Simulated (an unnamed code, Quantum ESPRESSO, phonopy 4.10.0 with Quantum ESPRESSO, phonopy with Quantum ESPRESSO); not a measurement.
# RbSnHBr2 (P4/mmm): converging finite-displacement phonons, part 2 of 2

Wanted: convergence of finite-displacement phonons of RbSnHBr2 (P4/mmm).

Quantum ESPRESSO 7.5; DFT LDA, plane waves, GBRV ultrasoft pseudopotentials (first level; the others are named where they enter).

So far, highest optical zone-centre mode (no LO-TO term) (cm⁻¹): step 5 (from forces to phonons, k mesh 3×3×3) 403; step 7 (k-mesh 4×4×4) 428.

The structure was built from a prototype and need not be the compound's stable phase.

## 10. From forces to phonons, k mesh 6×6×6

phonons.py

```python
import numpy as np
import phonopy

ph = phonopy.load('phonopy_disp.yaml', produce_fc=False, is_nac=False)
f = np.load('forces.npy')
ph.forces = f - f.mean(axis=1, keepdims=True)
ph.produce_force_constants()
ph.symmetrize_force_constants()
ph.run_qpoints([[0, 0, 0]])
print('THz', np.round(ph.qpoints.frequencies[0], 3))
ph.set_irreps([0, 0, 0], degeneracy_tolerance=0.05)
ph.show_irreps()
```

Launch:

```bash
$ python phonons.py
```

The program printed:

```text
THz [-28.324  -2.228  -1.861  -0.828  -0.828  -0.     -0.      0.      0.8
   0.8     1.337   6.505   6.505  13.677  13.677]

-------------------------------
  Irreducible representations
-------------------------------
q-point: [0. 0. 0.]
Point group: 4/mmm
Point group at q-point: 4/mmm

Original rotation matrices:

     1         2         3         4         5         6
 --------  --------  --------  --------  --------  --------
  1  0  0  -1  0  0   0 -1  0   0  1  0  -1  0  0   1  0  0
  0  1  0   0 -1  0   1  0  0  -1  0  0   0 -1  0   0  1  0
  0  0  1   0  0 -1   0  0  1   0  0 -1   0  0  1   0  0 -1

     7         8         9        10        11        12
 --------  --------  --------  --------  --------  --------
[...]
13        14        15        16
 --------  --------  --------  --------
 -1  0  0   1  0  0   0  1  0   0 -1  0
  0  1  0   0 -1  0   1  0  0  -1  0  0
  0  0 -1   0  0  1   0  0 -1   0  0  1

Transformation matrix:

 1.000  0.000  0.000
 0.000  1.000  0.000
 0.000  0.000  1.000

Rotation matrices after transformation matrix:

[...]
0  0  1   0  0 -1   0  0 -1   0  0  1   0  0 -1   0  0  1

    C2'       sgv      C2''       sgd
 --------  --------  --------  --------
 -1  0  0   1  0  0   0  1  0   0 -1  0
  0  1  0   0 -1  0   1  0  0  -1  0  0
  0  0 -1   0  0  1   0  0 -1   0  0  1

Character table:

  1 ( -28.324): A2u
    ( 1,   0.0) ( 1, 180.0) ( 1,   0.0) ( 1, 180.0) ( 1,   0.0) ( 1, 180.0)
    ( 1,   0.0) ( 1, 180.0) ( 1, 180.0) ( 1,   0.0) ( 1, 180.0) ( 1,   0.0)
    ( 1, 180.0) ( 1,   0.0) ( 1, 180.0) ( 1,   0.0)

  2 (  -2.228): A2u
    ( 1,   0.0) ( 1, 180.0) ( 1,   0.0) ( 1, 180.0) ( 1,   0.0) ( 1, 180.0)
[...]
( 1, 180.0) ( 1,   0.0) ( 1, 180.0) ( 1,   0.0)

  3 (  -1.861): B2u
[...]
( 1, 180.0) ( 1,   0.0) ( 1,   0.0) ( 1, 180.0)

  4 (  -0.828): Eu
[...]
6 (  -0.000): Not found. Try adjusting tolerance value in IRREPS.
[...]
9 (   0.800): Eu
[...]
11 (   1.337): A2u
[...]
12 (   6.505): Eu
[...]
( 0,   0.0) ( 0,   0.0) ( 0,   0.0) ( 0,   0.0)

 14 (  13.677): Eu
    ( 2,   0.0) ( 2, 180.0) ( 0,   0.0) ( 0,   0.0) ( 2, 180.0) ( 2,   0.0)
    ( 0,   0.0) ( 0,   0.0) ( 0,   0.0) ( 0,   0.0) ( 0,   0.0) ( 0,   0.0)
    ( 0,   0.0) ( 0,   0.0) ( 0,   0.0) ( 0,   0.0)
```

The highest optical mode goes from 403 cm⁻¹ in the first run to 456 cm⁻¹ in the same cell.

## 11. Side by side: Quantum ESPRESSO LDA GBRV ultrasoft 40, k 3x3x3 and Quantum ESPRESSO LDA GBRV ultrasoft 40, k 6x6x6

Modes are paired by rank here, not by symmetry.

Worked out from the results:

```
root-mean-square difference : 65.14 cm⁻¹
largest difference          : 200.2 cm⁻¹
```

Mode numbers are those of the first run; the acoustic modes at Γ are left out. Frequencies side by side, by row:

```csv
q (reciprocal lattice),mode,"Quantum ESPRESSO LDA GBRV ultrasoft 40, k 3x3x3 (cm⁻¹)","Quantum ESPRESSO LDA GBRV ultrasoft 40, k 6x6x6 (cm⁻¹)"
0 0 0,1,-1145,-944.8
0 0 0,2,-32.24,-74.31
0 0 0,3,-18.83,-62.09
0 0 0,4,-18.17,-27.62
0 0 0,5,-18.17,-27.62
0 0 0,9,46.8,26.7
0 0 0,10,53.84,26.7
0 0 0,11,53.84,44.6
0 0 0,12,227.7,217
0 0 0,13,227.7,217
0 0 0,14,403.4,456.2
0 0 0,15,403.4,456.2
```

The largest difference on the solved modes is 200.2 cm⁻¹, 17 % of the first level's largest frequency in size, between 1145i and 945i cm⁻¹ as paired by rank.

## 12. Forces on displaced atoms, k mesh 8×8×8

No relaxation ended before, so this is the starting cell.

forces.py

```python
import os
import numpy as np
from ase.io import read, write
from ase.calculators.espresso import Espresso, EspressoProfile
from glob import glob

def calculator(label):
    return Espresso(profile=EspressoProfile(command='mpirun -n 2 pw.x -nk 2', pseudo_dir=os.path.abspath('pseudo')), directory=label,
                    pseudopotentials={'Rb': 'Rb.upf', 'Sn': 'Sn.upf', 'Br': 'Br.upf', 'H': 'H.upf'}, kpts=(8, 8, 8),
                    input_data=dict(ecutwfc=40.0, ecutrho=240.0, occupations='smearing', smearing='fd', degauss=0.00735, conv_thr=1e-10,
                                    mixing_beta=0.7, electron_maxstep=200, tprnfor=True, tstress=False))

forces = []
for name in sorted(glob('POSCAR-*')):
    atoms = read(name, format='vasp')
    atoms.calc = calculator(name.replace('POSCAR', 'disp'))
    forces.append(atoms.get_forces())
    print(name, 'energy', round(atoms.get_potential_energy(), 6), 'eV  largest force', round(float(abs(forces[-1]).max()), 5), 'eV/A', flush=True)
np.save('forces.npy', np.array(forces))
```

POSCAR

```
Rb Sn Br H 
 1.0000000000000000
     5.2444666700000004    0.0000000000000000    0.0000000000000000
     0.0000000000000000    5.2444666700000004    0.0000000000000000
     0.0000000000000000    0.0000000000000000    5.2444666700000004
 Rb  Sn  Br  H  
   1   1   2   1
Direct
  0.0000000000000000  0.0000000000000000  0.0000000000000000
  0.5000000000000000  0.5000000000000000  0.5000000000000000
  0.5000000000000000  0.0000000000000000  0.5000000000000000
  0.0000000000000000  0.5000000000000000  0.5000000000000000
  0.5000000000000000  0.5000000000000000  0.0000000000000000
```

displace.py

```python
import phonopy
from phonopy.interface.calculator import read_crystal_structure, write_supercells_with_displacements

cell, info = read_crystal_structure('POSCAR', interface_mode='vasp')
ph = phonopy.Phonopy(cell, supercell_matrix=[1, 1, 1], primitive_matrix='P')
ph.generate_displacements(distance=0.02)
write_supercells_with_displacements('vasp', ph.supercell, ph.supercells_with_displacements)
ph.save('phonopy_disp.yaml')
print(len(ph.supercells_with_displacements), 'displaced supercells of', len(ph.supercell), 'atoms')
```

Launch:

```bash
$ python displace.py
$ python forces.py
```

The program printed:

```text
POSCAR-001 energy -4171.539768 eV  largest force 0.00661 eV/A
POSCAR-002 energy -4171.539473 eV  largest force 0.12405 eV/A
POSCAR-003 energy -4171.539346 eV  largest force 0.10222 eV/A
POSCAR-004 energy -4171.540148 eV  largest force 0.04696 eV/A
```

The largest force components lie between 0.0066 and 0.12 eV/Å.

## 13. From forces to phonons, k mesh 8×8×8

phonons.py is that of step 10.

Launch:

```bash
$ python phonons.py
```

The program printed:

```text
THz [-28.312  -2.12   -1.759  -0.789  -0.789  -0.      0.      0.      0.821
   0.821   1.333   6.548   6.548  13.854  13.854]

-------------------------------
  Irreducible representations
-------------------------------
q-point: [0. 0. 0.]
Point group: 4/mmm
Point group at q-point: 4/mmm

Original rotation matrices:

     1         2         3         4         5         6
 --------  --------  --------  --------  --------  --------
  1  0  0  -1  0  0   0 -1  0   0  1  0  -1  0  0   1  0  0
  0  1  0   0 -1  0   1  0  0  -1  0  0   0 -1  0   0  1  0
  0  0  1   0  0 -1   0  0  1   0  0 -1   0  0  1   0  0 -1

     7         8         9        10        11        12
 --------  --------  --------  --------  --------  --------
[...]
13        14        15        16
 --------  --------  --------  --------
 -1  0  0   1  0  0   0  1  0   0 -1  0
  0  1  0   0 -1  0   1  0  0  -1  0  0
  0  0 -1   0  0  1   0  0 -1   0  0  1

Transformation matrix:

 1.000  0.000  0.000
 0.000  1.000  0.000
 0.000  0.000  1.000

Rotation matrices after transformation matrix:

[...]
0  0  1   0  0 -1   0  0 -1   0  0  1   0  0 -1   0  0  1

    C2'       sgv      C2''       sgd
 --------  --------  --------  --------
 -1  0  0   1  0  0   0  1  0   0 -1  0
  0  1  0   0 -1  0   1  0  0  -1  0  0
  0  0 -1   0  0  1   0  0 -1   0  0  1

Character table:

  1 ( -28.312): A2u
    ( 1,   0.0) ( 1, 180.0) ( 1,   0.0) ( 1, 180.0) ( 1,   0.0) ( 1, 180.0)
    ( 1,   0.0) ( 1, 180.0) ( 1, 180.0) ( 1,   0.0) ( 1, 180.0) ( 1,   0.0)
    ( 1, 180.0) ( 1,   0.0) ( 1, 180.0) ( 1,   0.0)

  2 (  -2.120): A2u
    ( 1,   0.0) ( 1, 180.0) ( 1,   0.0) ( 1, 180.0) ( 1,   0.0) ( 1, 180.0)
[...]
( 1, 180.0) ( 1,   0.0) ( 1, 180.0) ( 1,   0.0)

  3 (  -1.759): B2u
[...]
( 1, 180.0) ( 1,   0.0) ( 1,   0.0) ( 1, 180.0)

  4 (  -0.789): Eu
[...]
6 (   0.000): Not found. Try adjusting tolerance value in IRREPS.
[...]
9 (   0.821): Eu
[...]
11 (   1.333): A2u
[...]
12 (   6.548): Eu
[...]
( 0,   0.0) ( 0,   0.0) ( 0,   0.0) ( 0,   0.0)

 14 (  13.854): Eu
    ( 2,   0.0) ( 2, 180.0) ( 0,   0.0) ( 0,   0.0) ( 2, 180.0) ( 2,   0.0)
    ( 0,   0.0) ( 0,   0.0) ( 0,   0.0) ( 0,   0.0) ( 0,   0.0) ( 0,   0.0)
    ( 0,   0.0) ( 0,   0.0) ( 0,   0.0) ( 0,   0.0)
```

The highest optical mode goes from 403 cm⁻¹ in the first run to 462 cm⁻¹ in the same cell.

## 14. Side by side: Quantum ESPRESSO LDA GBRV ultrasoft 40, k 3x3x3 and Quantum ESPRESSO LDA GBRV ultrasoft 40, k 8x8x8

Modes are paired by rank here, not by symmetry.

Worked out from the results:

```
root-mean-square difference : 65.62 cm⁻¹
largest difference          : 200.6 cm⁻¹
```

Mode numbers are those of the first run; the acoustic modes at Γ are left out. Frequencies side by side, by row:

```csv
q (reciprocal lattice),mode,"Quantum ESPRESSO LDA GBRV ultrasoft 40, k 3x3x3 (cm⁻¹)","Quantum ESPRESSO LDA GBRV ultrasoft 40, k 8x8x8 (cm⁻¹)"
0 0 0,1,-1145,-944.4
0 0 0,2,-32.24,-70.72
0 0 0,3,-18.83,-58.68
0 0 0,4,-18.17,-26.33
0 0 0,5,-18.17,-26.33
0 0 0,9,46.8,27.39
0 0 0,10,53.84,27.39
0 0 0,11,53.84,44.48
0 0 0,12,227.7,218.4
0 0 0,13,227.7,218.4
0 0 0,14,403.4,462.1
0 0 0,15,403.4,462.1
```

The largest difference on the solved modes is 200.6 cm⁻¹, 18 % of the first level's largest frequency in size, between 1145i and 944i cm⁻¹ as paired by rank.

## 15. All levels side by side

Results are set side by side.

Optical modes at the zone centre, no LO-TO term. Levels:

```csv
level,volume (Å³/atom),highest (cm⁻¹),median (cm⁻¹),lowest optical (cm⁻¹),imaginary modes
"Quantum ESPRESSO LDA GBRV ultrasoft 40, k 3x3x3",28.85,403.4,50.3,-1145,5
"Quantum ESPRESSO LDA GBRV ultrasoft 40, k 4x4x4",28.85,427.9,17.9,-975.2,5
"Quantum ESPRESSO LDA GBRV ultrasoft 40, k 6x6x6",28.85,456.2,26.7,-944.8,5
"Quantum ESPRESSO LDA GBRV ultrasoft 40, k 8x8x8",28.85,462.1,27.4,-944.4,5
```

The highest mode spans 403.4 to 462.1 cm⁻¹ over the rows.

## 16. Summary of results

```yaml
highest_and_lowest_optical_mode_quantum_espresso_lda_gbrv_ultrasoft_40_k_3x3x3: 403 and -1145 cm⁻¹
highest_and_lowest_optical_mode_quantum_espresso_lda_gbrv_ultrasoft_40_k_4x4x4: 428 and -975 cm⁻¹
highest_and_lowest_optical_mode_quantum_espresso_lda_gbrv_ultrasoft_40_k_6x6x6: 456 and -945 cm⁻¹
highest_and_lowest_optical_mode_quantum_espresso_lda_gbrv_ultrasoft_40_k_8x8x8: 462 and -944 cm⁻¹
highest_optical_zone_centre_mode_no_lo_to_term_first_level: 403.4 cm⁻¹
```

No other member stays within 4 cm⁻¹ of the first run. With Quantum ESPRESSO LDA the optical modes of RbSnHBr2 at the zone centre run from 1145i to 403 cm⁻¹, so the structure is a saddle point at this level. Every level has imaginary modes at the zone centre, so this structure is a saddle point. Against the first run, k 4x4x4 comes nearest (169.8 cm⁻¹ at most) and k 8x8x8 is farthest (200.6 cm⁻¹). The first run is the reference of this series, not a converged limit; all members share the starting cell, since no relaxation ended. These are harmonic frequencies in the cell as listed, which was not relaxed: anharmonic shifts and linewidths are left out, and soft modes can hang on that cell. The functional closes or nearly closes the gap here, so the crystal was run with smearing as for a metal, whatever it is in nature. The unnamed code's run uses PAW files made for PBE under another functional. The structure is a hypothetical one, built on a prototype.

[Host names and launcher messages were left out of these logs when they were recorded.]

[Logs are printed without paths, hosts, clocks, repeated set-up lines and the standing remarks that a program may print on its own settings, such as how far it seeks lower states.]

[Hosts, paths, dates, database ids (printed as entryN), source tags and the programs' standing remarks are cut or masked in the printed files.]
